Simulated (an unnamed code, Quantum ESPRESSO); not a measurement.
# Complex bands of TiO2, fluorite type, lattice constant set to 4.588 Å, part 2 of 3

Aim: how fast states decay in the gap of TiO2, fluorite type, lattice constant set to 4.588 Å.

Quantum ESPRESSO 7.5; plane-wave DFT, PBE, GBRV ultrasoft pseudopotentials; cross-check by the unnamed code with PAW datasets.

So far. Step 2 (SCF with pw.x): The run needed 14 iterations to bring the estimated error under 1e-09 Ry.

The structure was built from a prototype and need not be the compound's stable phase.

## (3) Complex bands with pwcond.x

Level of this step: complex band structure by pwcond; plane-wave DFT, PBE, GBRV ultrasoft pseudopotentials (Quantum ESPRESSO).

ikind = 0 solves one period of the crystal for all kz, real and complex, at each energy and k across. ewind and epsproj trim the two-dimensional plane-wave basis; nz1 sets the subslabs.

Contents of cbs.in:

```
&inputcond
  outdir = './out'
  prefixl = 'scf'
  band_file = 'cbs'
  ikind = 0
  ewind = 4.0
  epsproj = 1e-05
  nz1 = 7
  energy0 = 6.9
  denergy = -0.23
/
4
  0.00000000 0.00000000 1.00000000
  0.50000000 0.00000000 1.00000000
  0.50000000 0.50000000 1.00000000
  0.25000000 0.00000000 1.00000000
40
```

The run is started by

```sh
$ OMP_NUM_THREADS=1 mpirun -n 2 pwcond.x -in cbs.in > cbs.out
```

What it wrote:

```text
[banner, memory and clock lines left out]
Program PWCOND v.7.5 starts

          URL

     ./out/scf.save/

     IMPORTANT: XC functional enforced from input :
     Exchange-correlation= PBE
                           (   1   4   3   4   0   0   0)
     Any further DFT definition will be discarded
     Please, verify this is what you really want

     Check: negative core charge=   -0.000008

     negative rho (up, down):  2.403E-03 0.000E+00
     Reading collected, re-writing distributed wavefunctions

===== INPUT FILE containing the left lead =====

     GEOMETRY:

     lattice parameter (alat)  =       6.1307  a.u.
     the volume                =     325.8643 (a.u.)^3
     the cross section         =      37.5850 (a.u.)^2
     l of the unit cell        =       1.4142 (alat)
     number of atoms/cell      =            6
     number of atomic types    =            2

     crystal axes: (cart. coord. in units of alat)
               a(1) = (  1.0000  0.0000  0.0000 )
               a(2) = (  0.0000  1.0000  0.0000 )
               a(3) = (  0.0000  0.0000  1.4142 )

   Cartesian axes

     site n.     atom                  positions (alat units)
          1        Ti     tau(  1)=(  0.0000  0.0000  1.4142  )
          2        O      tau(  2)=(  0.5000  0.0000  0.3536  )
          3        O      tau(  3)=(  0.0000  0.5000  0.3536  )
          4        Ti     tau(  4)=(  0.5000  0.5000  0.7071  )
          5        O      tau(  5)=(  0.5000  0.0000  1.0607  )
          6        O      tau(  6)=(  0.0000  0.5000  1.0607  )

     nr1s                      =           25
     nr2s                      =           25
     nr3s                      =           36
     nr1sx                     =           25
     nr2sx                     =           25
     nr3sx                     =           36
     nr1                       =           27
     nr2                       =           27
     nr3                       =           40
     nr1x                      =           27
     nr2x                      =           27
     nr3x                      =           40

 _______________________________
  Radii of nonlocal spheres:

     type       ibeta     ang. mom.          radius (alat units)
       Ti         1         0                    0.2983
       Ti         2         0                    0.2983
       Ti         3         1                    0.2983
       Ti         4         1                    0.2983
       Ti         5         2                    0.2983
       Ti         6         2                    0.2983
       O          1         0                    0.2044
       O          2         0                    0.2044
       O          3         1                    0.2044
       O          4         1                    0.2044
       O          5         2                    0.2044
----- General information -----

----- Complex band structure calculation -----

     nrx                       =           25
     nry                       =           25
     nz1                       =            7

     energy0               =         6.9E+00
     denergy               =        -2.3E-01
     nenergy               =         40
     ecut2d                =         4.0E+01
     ewind                 =         4.0E+00
     epsproj               =         1.0E-05

     number of k_|| points=    4
                       cryst. coord.
        k(    1) = (   0.0000000   0.0000000), wk =   0.2500000
        k(    2) = (   0.5000000   0.0000000), wk =   0.2500000
        k(    3) = (   0.5000000   0.5000000), wk =   0.2500000
        k(    4) = (   0.2500000   0.0000000), wk =   0.2500000
----- Information about left lead -----

     nocros                   =           18
     noins                    =           70
     norb                     =          106
     norbf                    =          106
     nrz                      =           36

      iorb      type   ibeta   ang. mom.   m       position (alat)
        1        1       1        0        1   taunew(   1)=(  0.0000  0.0000  0.0000)
        2        1       2        0        1   taunew(   2)=(  0.0000  0.0000  0.0000)
        3        1       3        1        1   taunew(   3)=(  0.0000  0.0000  0.0000)
        4        1       3        1        2   taunew(   4)=(  0.0000  0.0000  0.0000)
        5        1       3        1        3   taunew(   5)=(  0.0000  0.0000  0.0000)
        6        1       4        1        1   taunew(   6)=(  0.0000  0.0000  0.0000)
        7        1       4        1        2   taunew(   7)=(  0.0000  0.0000  0.0000)
        8        1       4        1        3   taunew(   8)=(  0.0000  0.0000  0.0000)
        9        1       5        2        1   taunew(   9)=(  0.0000  0.0000  0.0000)
       10        1       5        2        2   taunew(  10)=(  0.0000  0.0000  0.0000)
       11        1       5        2        3   taunew(  11)=(  0.0000  0.0000  0.0000)
       12        1       5        2        4   taunew(  12)=(  0.0000  0.0000  0.0000)
       13        1       5        2        5   taunew(  13)=(  0.0000  0.0000  0.0000)
       14        1       6        2        1   taunew(  14)=(  0.0000  0.0000  0.0000)
       15        1       6        2        2   taunew(  15)=(  0.0000  0.0000  0.0000)
       16        1       6        2        3   taunew(  16)=(  0.0000  0.0000  0.0000)
       17        1       6        2        4   taunew(  17)=(  0.0000  0.0000  0.0000)
       18        1       6        2        5   taunew(  18)=(  0.0000  0.0000  0.0000)
       19        2       1        0        1   taunew(  19)=(  0.5000  0.0000  0.3536)
       20        2       2        0        1   taunew(  20)=(  0.5000  0.0000  0.3536)
       21        2       3        1        1   taunew(  21)=(  0.5000  0.0000  0.3536)
       22        2       3        1        2   taunew(  22)=(  0.5000  0.0000  0.3536)
       23        2       3        1        3   taunew(  23)=(  0.5000  0.0000  0.3536)
       24        2       4        1        1   taunew(  24)=(  0.5000  0.0000  0.3536)
       25        2       4        1        2   taunew(  25)=(  0.5000  0.0000  0.3536)
       26        2       4        1        3   taunew(  26)=(  0.5000  0.0000  0.3536)
       27        2       5        2        1   taunew(  27)=(  0.5000  0.0000  0.3536)
       28        2       5        2        2   taunew(  28)=(  0.5000  0.0000  0.3536)
       29        2       5        2        3   taunew(  29)=(  0.5000  0.0000  0.3536)
       30        2       5        2        4   taunew(  30)=(  0.5000  0.0000  0.3536)
       31        2       5        2        5   taunew(  31)=(  0.5000  0.0000  0.3536)
       32        2       1        0        1   taunew(  32)=(  0.0000  0.5000  0.3536)
       33        2       2        0        1   taunew(  33)=(  0.0000  0.5000  0.3536)
       34        2       3        1        1   taunew(  34)=(  0.0000  0.5000  0.3536)
       35        2       3        1        2   taunew(  35)=(  0.0000  0.5000  0.3536)
       36        2       3        1        3   taunew(  36)=(  0.0000  0.5000  0.3536)
       37        2       4        1        1   taunew(  37)=(  0.0000  0.5000  0.3536)
       38        2       4        1        2   taunew(  38)=(  0.0000  0.5000  0.3536)
       39        2       4        1        3   taunew(  39)=(  0.0000  0.5000  0.3536)
       40        2       5        2        1   taunew(  40)=(  0.0000  0.5000  0.3536)
       41        2       5        2        2   taunew(  41)=(  0.0000  0.5000  0.3536)
       42        2       5        2        3   taunew(  42)=(  0.0000  0.5000  0.3536)
       43        2       5        2        4   taunew(  43)=(  0.0000  0.5000  0.3536)
       44        2       5        2        5   taunew(  44)=(  0.0000  0.5000  0.3536)
       45        1       1        0        1   taunew(  45)=(  0.5000  0.5000  0.7071)
       46        1       2        0        1   taunew(  46)=(  0.5000  0.5000  0.7071)
       47        1       3        1        1   taunew(  47)=(  0.5000  0.5000  0.7071)
       48        1       3        1        2   taunew(  48)=(  0.5000  0.5000  0.7071)
       49        1       3        1        3   taunew(  49)=(  0.5000  0.5000  0.7071)
       50        1       4        1        1   taunew(  50)=(  0.5000  0.5000  0.7071)
       51        1       4        1        2   taunew(  51)=(  0.5000  0.5000  0.7071)
       52        1       4        1        3   taunew(  52)=(  0.5000  0.5000  0.7071)
       53        1       5        2        1   taunew(  53)=(  0.5000  0.5000  0.7071)
       54        1       5        2        2   taunew(  54)=(  0.5000  0.5000  0.7071)
       55        1       5        2        3   taunew(  55)=(  0.5000  0.5000  0.7071)
       56        1       5        2        4   taunew(  56)=(  0.5000  0.5000  0.7071)
       57        1       5        2        5   taunew(  57)=(  0.5000  0.5000  0.7071)
       58        1       6        2        1   taunew(  58)=(  0.5000  0.5000  0.7071)
       59        1       6        2        2   taunew(  59)=(  0.5000  0.5000  0.7071)
       60        1       6        2        3   taunew(  60)=(  0.5000  0.5000  0.7071)
       61        1       6        2        4   taunew(  61)=(  0.5000  0.5000  0.7071)
       62        1       6        2        5   taunew(  62)=(  0.5000  0.5000  0.7071)
       63        2       1        0        1   taunew(  63)=(  0.5000  0.0000  1.0607)
       64        2       2        0        1   taunew(  64)=(  0.5000  0.0000  1.0607)
       65        2       3        1        1   taunew(  65)=(  0.5000  0.0000  1.0607)
       66        2       3        1        2   taunew(  66)=(  0.5000  0.0000  1.0607)
       67        2       3        1        3   taunew(  67)=(  0.5000  0.0000  1.0607)
       68        2       4        1        1   taunew(  68)=(  0.5000  0.0000  1.0607)
       69        2       4        1        2   taunew(  69)=(  0.5000  0.0000  1.0607)
       70        2       4        1        3   taunew(  70)=(  0.5000  0.0000  1.0607)
       71        2       5        2        1   taunew(  71)=(  0.5000  0.0000  1.0607)
       72        2       5        2        2   taunew(  72)=(  0.5000  0.0000  1.0607)
       73        2       5        2        3   taunew(  73)=(  0.5000  0.0000  1.0607)
       74        2       5        2        4   taunew(  74)=(  0.5000  0.0000  1.0607)
       75        2       5        2        5   taunew(  75)=(  0.5000  0.0000  1.0607)
       76        2       1        0        1   taunew(  76)=(  0.0000  0.5000  1.0607)
       77        2       2        0        1   taunew(  77)=(  0.0000  0.5000  1.0607)
       78        2       3        1        1   taunew(  78)=(  0.0000  0.5000  1.0607)
       79        2       3        1        2   taunew(  79)=(  0.0000  0.5000  1.0607)
       80        2       3        1        3   taunew(  80)=(  0.0000  0.5000  1.0607)
       81        2       4        1        1   taunew(  81)=(  0.0000  0.5000  1.0607)
       82        2       4        1        2   taunew(  82)=(  0.0000  0.5000  1.0607)
       83        2       4        1        3   taunew(  83)=(  0.0000  0.5000  1.0607)
       84        2       5        2        1   taunew(  84)=(  0.0000  0.5000  1.0607)
       85        2       5        2        2   taunew(  85)=(  0.0000  0.5000  1.0607)
       86        2       5        2        3   taunew(  86)=(  0.0000  0.5000  1.0607)
       87        2       5        2        4   taunew(  87)=(  0.0000  0.5000  1.0607)
       88        2       5        2        5   taunew(  88)=(  0.0000  0.5000  1.0607)
       89        1       1        0        1   taunew(  89)=(  0.0000  0.0000  1.4142)
       90        1       2        0        1   taunew(  90)=(  0.0000  0.0000  1.4142)
       91        1       3        1        1   taunew(  91)=(  0.0000  0.0000  1.4142)
       92        1       3        1        2   taunew(  92)=(  0.0000  0.0000  1.4142)
       93        1       3        1        3   taunew(  93)=(  0.0000  0.0000  1.4142)
       94        1       4        1        1   taunew(  94)=(  0.0000  0.0000  1.4142)
       95        1       4        1        2   taunew(  95)=(  0.0000  0.0000  1.4142)
       96        1       4        1        3   taunew(  96)=(  0.0000  0.0000  1.4142)
       97        1       5        2        1   taunew(  97)=(  0.0000  0.0000  1.4142)
       98        1       5        2        2   taunew(  98)=(  0.0000  0.0000  1.4142)
       99        1       5        2        3   taunew(  99)=(  0.0000  0.0000  1.4142)
      100        1       5        2        4   taunew( 100)=(  0.0000  0.0000  1.4142)
      101        1       5        2        5   taunew( 101)=(  0.0000  0.0000  1.4142)
      102        1       6        2        1   taunew( 102)=(  0.0000  0.0000  1.4142)
      103        1       6        2        2   taunew( 103)=(  0.0000  0.0000  1.4142)
      104        1       6        2        3   taunew( 104)=(  0.0000  0.0000  1.4142)
      105        1       6        2        4   taunew( 105)=(  0.0000  0.0000  1.4142)
      106        1       6        2        5   taunew( 106)=(  0.0000  0.0000  1.4142)
 ngper, shell number =          121          20
 ngper, n2d =          121         111
---  E-Ef =    6.9000000  k =    0.0000000   0.0000000
---  ie =          1  ik =          1
 Nchannels of the left tip =            0
 Right moving states:
   k1(2pi/a)   k2(2pi/a)   E-Ef (eV)
 Left moving states:
   k1(2pi/a)   k2(2pi/a)   E-Ef (eV)

---  E-Ef =    6.6700000  k =    0.0000000   0.0000000
---  ie =          2  ik =          1
 Nchannels of the left tip =            0
 Right moving states:
   k1(2pi/a)   k2(2pi/a)   E-Ef (eV)
 Left moving states:
   k1(2pi/a)   k2(2pi/a)   E-Ef (eV)
[... further energies and points left out ...]
---  E-Ef =   -1.8400000  k =    0.2500000   0.0000000
---  ie =         39  ik =          4
 Nchannels of the left tip =            2
 Right moving states:
   k1(2pi/a)   k2(2pi/a)   E-Ef (eV)
  -0.1936463   0.0000000  -1.8400000
  -0.2697922  -0.0000000  -1.8400000
 Left moving states:
   k1(2pi/a)   k2(2pi/a)   E-Ef (eV)
   0.1936462   0.0000000  -1.8400000
   0.2697921   0.0000000  -1.8400000

---  E-Ef =   -2.0700000  k =    0.2500000   0.0000000
---  ie =         40  ik =          4
 Nchannels of the left tip =            4
 Right moving states:
   k1(2pi/a)   k2(2pi/a)   E-Ef (eV)
  -0.2230900   0.0000000  -2.0700000
  -0.2987084  -0.0000000  -2.0700000
   0.4029211   0.0000000  -2.0700000
   0.4812345   0.0000000  -2.0700000
 Left moving states:
   k1(2pi/a)   k2(2pi/a)   E-Ef (eV)
   0.2230899   0.0000000  -2.0700000
   0.2987083   0.0000000  -2.0700000
  -0.4029211  -0.0000000  -2.0700000
  -0.4812344  -0.0000000  -2.0700000

Note: The following floating-point exceptions are signalling: IEEE_UNDERFLOW_FLAG IEEE_DENORMAL
Note: The following floating-point exceptions are signalling: IEEE_UNDERFLOW_FLAG IEEE_DENORMAL
```

Numbers from this step:

- peak of the smallest κ at the zone centre: 0.167 Å⁻¹
- energy of the peak at the zone centre: 0.69 eV
- peak of the smallest κ at (1/2, 0): 0.412 Å⁻¹
- peak of the smallest κ at (1/2, 1/2): 0.519 Å⁻¹
- peak of the smallest κ at (1/4, 0): 0.243 Å⁻¹

K across = (0, 0) in the cell's reciprocal vectors; values within 0.0025 1/Å of each other count once, columns are sorted by size at each energy, a dash where no further value was kept. Table of Im kz of the slowest decaying states by energy, zero at the highest filled level of the SCF mesh:

| energy (eV) | decay 1 (Å⁻¹) | decay 2 (Å⁻¹) | decay 3 (Å⁻¹) |
| --- | --- | --- | --- |
| -2.07 | 0.803 | 1.07 | 1.32 |
| -1.61 | 0.689 | 1.03 | 1.28 |
| -1.15 | 0.46 | 0.987 | 1.22 |
| -0.69 | 0.114 | 0.407 | 0.94 |
| -0.46 | 0.144 | 0.482 | 0.914 |
| 0.00 | 0.011 | 0.176 | 0.567 |
| 0.46 | 0.157 | 0.179 | 0.615 |
| 0.92 | 0.141 | 0.209 | 0.516 |
| 1.38 | 0.238 | 0.602 | 0.659 |
| 1.84 | 0.251 | 0.425 | 0.665 |
| 2.30 | 0.25 | 0.314 | 0.66 |
| 2.53 | 0.243 | 0.248 | 0.49 |
| 2.99 | 0.215 | 0.45 | 0.635 |
| 3.45 | 0.149 | 0.548 | 0.603 |
| 3.91 | 0.554 | 0.607 | 0.632 |
| 4.37 | 0.473 | 0.602 | 0.644 |
| 4.83 | 0.276 | 0.576 | 0.666 |
| 5.29 | 0.537 | 0.552 | 0.679 |
| 5.52 | 0.54 | 0.619 | 0.682 |
| 5.98 | 0.515 | 0.683 | 0.724 |
| 6.44 | 0.487 | 0.678 | 0.794 |
| 6.90 | 0.28 | 0.453 | 0.611 |

K across = (0, 0) in the cell's reciprocal vectors. Re kz of states that move upwards against energy, zero at the highest filled level of the SCF mesh:

| energy (eV) | channel 1 (Å⁻¹) | channel 2 (Å⁻¹) | channel 3 (Å⁻¹) | channel 4 (Å⁻¹) |
| --- | --- | --- | --- | --- |
| -2.07 | -0.424 | -0.259 | 0.269 | 0.269 |
| -1.38 | -0.327 | -0.143 | 0.573 | 0.573 |
| -0.69 | -0.217 | - | - | - |
| -0.23 | -0.119 | - | - | - |
| 0.00 | - | - | - | - |
| 0.46 | - | - | - | - |
| 1.15 | - | - | - | - |
| 1.84 | -0.531 | 0.299 | - | - |
| 2.53 | - | - | - | - |
| 2.99 | - | - | - | - |
| 3.68 | - | - | - | - |
| 4.37 | 0.268 | - | - | - |
| 5.06 | 0.459 | 0.582 | 0.582 | - |
| 5.52 | -0.522 | -0.522 | 0.608 | - |
| 6.21 | -0.411 | -0.228 | -0.228 | - |
| 6.90 | - | - | - | - |

K across = (1/2, 0) in the cell's reciprocal vectors; values within 0.0025 1/Å of each other count once, columns are sorted by size at each energy, a dash where no further value was kept. Im kz of the slowest decaying states against energy, zero at the highest filled level of the SCF mesh:

| energy (eV) | decay 1 (Å⁻¹) | decay 2 (Å⁻¹) | decay 3 (Å⁻¹) |
| --- | --- | --- | --- |
| -2.07 | 0.324 | 0.427 | 1.27 |
| -1.61 | 0.379 | 0.511 | 1.21 |
| -1.15 | 0.163 | 0.409 | 0.567 |
| -0.69 | 0.311 | 0.422 | 0.604 |
| -0.46 | 0.359 | 0.423 | 0.616 |
| 0.00 | 0.412 | 0.435 | 0.628 |
| 0.46 | 0.384 | 0.493 | 0.625 |
| 0.92 | 0.332 | 0.522 | - |
| 1.38 | 0.232 | 0.235 | 0.456 |
| 1.84 | 0.379 | 0.383 | 0.702 |
| 2.30 | 0.485 | 0.754 | 1.88 |
| 2.53 | 0.488 | 0.776 | 1.87 |
| 2.99 | 0.258 | 0.262 | 0.459 |
| 3.45 | 0.359 | 0.37 | 0.84 |
| 3.91 | 0.412 | 0.532 | - |
| 4.37 | 0.435 | 0.624 | 0.871 |
| 4.83 | 0.424 | 0.674 | 0.878 |
| 5.29 | 0.352 | 0.706 | 0.881 |
| 5.52 | 0.248 | 0.718 | 0.88 |
| 5.98 | 0.095 | 0.161 | 0.168 |
| 6.44 | 0.342 | 0.569 | 0.572 |
| 6.90 | 0.452 | 0.77 | 0.773 |

K across = (1/2, 1/2) in the cell's reciprocal vectors; values within 0.0025 1/Å of each other count once, columns are sorted by size at each energy, a dash where no further value was kept. Table of Im kz of the slowest decaying states by energy, zero at the highest filled level of the SCF mesh:

| energy (eV) | decay 1 (Å⁻¹) | decay 2 (Å⁻¹) | decay 3 (Å⁻¹) |
| --- | --- | --- | --- |
| -2.07 | 0.311 | 0.378 | 0.389 |
| -1.84 | 0.395 | 0.475 | 0.479 |
| -1.38 | 0.52 | 0.582 | - |
| -1.15 | 0.506 | 0.509 | 0.575 |
| -0.92 | 0.471 | 0.477 | 0.583 |
| -0.46 | 0.291 | 0.312 | 0.577 |
| -0.23 | 0.571 | 0.764 | 1.32 |
| 0.00 | 0.005 | 0.562 | 0.813 |
| 0.46 | 0.449 | 0.462 | 0.537 |
| 0.69 | 0.519 | 0.523 | 0.532 |
| 0.92 | 0.497 | 0.575 | 0.583 |
| 1.38 | 0.432 | 0.644 | 0.649 |
| 1.61 | 0.383 | 0.667 | 0.672 |
| 1.84 | 0.31 | 0.684 | 0.688 |
| 2.30 | 0.496 | 0.705 | - |
| 2.53 | 0.709 | 0.717 | 0.963 |
| 2.99 | 0.367 | 0.704 | - |
| 3.22 | 0.45 | 0.696 | - |
| 3.45 | 0.512 | 0.682 | - |
| 3.91 | 0.608 | 0.636 | 0.955 |
| 4.14 | 0.599 | 0.647 | 0.971 |
| 4.37 | 0.546 | 0.682 | - |
| 4.83 | 0.304 | 0.317 | 0.746 |
| 5.06 | 0.172 | 0.776 | 0.968 |
| 5.29 | 0.283 | 0.34 | 0.356 |
| 5.75 | 0.397 | 0.602 | 0.608 |
| 5.98 | 0.433 | 0.671 | 0.676 |
| 6.21 | 0.462 | 0.726 | 0.73 |
| 6.67 | 0.505 | 0.81 | 0.814 |
| 6.90 | 0.521 | 0.844 | 0.847 |

K across = (1/4, 0) in the cell's reciprocal vectors; values within 0.0025 1/Å of each other count once, columns are sorted by size at each energy, a dash where no further value was kept. Table of Im kz of the slowest decaying states by energy, zero at the highest filled level of the SCF mesh:

| energy (eV) | decay 1 (Å⁻¹) | decay 2 (Å⁻¹) | decay 3 (Å⁻¹) |
| --- | --- | --- | --- |
| -2.07 | 0.211 | 0.799 | 1.57 |
| -1.61 | 0.298 | 0.532 | 0.849 |
| -1.15 | 0.384 | 0.621 | 0.866 |
| -0.69 | 0.134 | 0.426 | 0.665 |
| -0.46 | 0.067 | 0.174 | 0.438 |
| 0.00 | 0.194 | 0.222 | 0.445 |
| 0.46 | 0.242 | 0.252 | 0.43 |
| 0.92 | 0.234 | 0.286 | 0.388 |
| 1.38 | 0.169 | 0.296 | 0.301 |
| 1.84 | 0.282 | 0.618 | 0.659 |
| 2.30 | 0.169 | 0.522 | 0.53 |
| 2.53 | 0.23 | 0.381 | 0.404 |
| 2.99 | 0.378 | 0.381 | 0.493 |
| 3.45 | 0.326 | 0.451 | 0.518 |
| 3.91 | 0.232 | 0.314 | 0.482 |
| 4.37 | 0.137 | 0.471 | 0.53 |
| 4.83 | 0.379 | 0.67 | 0.716 |
| 5.29 | 0.714 | 0.747 | 0.774 |
| 5.52 | 0.021 | 0.715 | 0.775 |
| 5.98 | 0.717 | 0.789 | 0.821 |
| 6.44 | 0.281 | 0.386 | 0.715 |
| 6.90 | 0.437 | 0.56 | 0.696 |

(Continued in part 3 of 3.)

[Logs are printed without paths, hosts, clocks, repeated set-up lines and the standing remarks that a program may print on its own settings, such as how far it seeks lower states.]

[Hosts, paths, dates, database ids (printed as entryN), source tags and the programs' standing remarks are cut or masked in the printed files.]

[Maps of the electrostatic potential energy from the unnamed code leave out the sawtooth potential of an applied field or a dipole correction, so their vacuum need not be flat; planar profiles and work functions include it.]
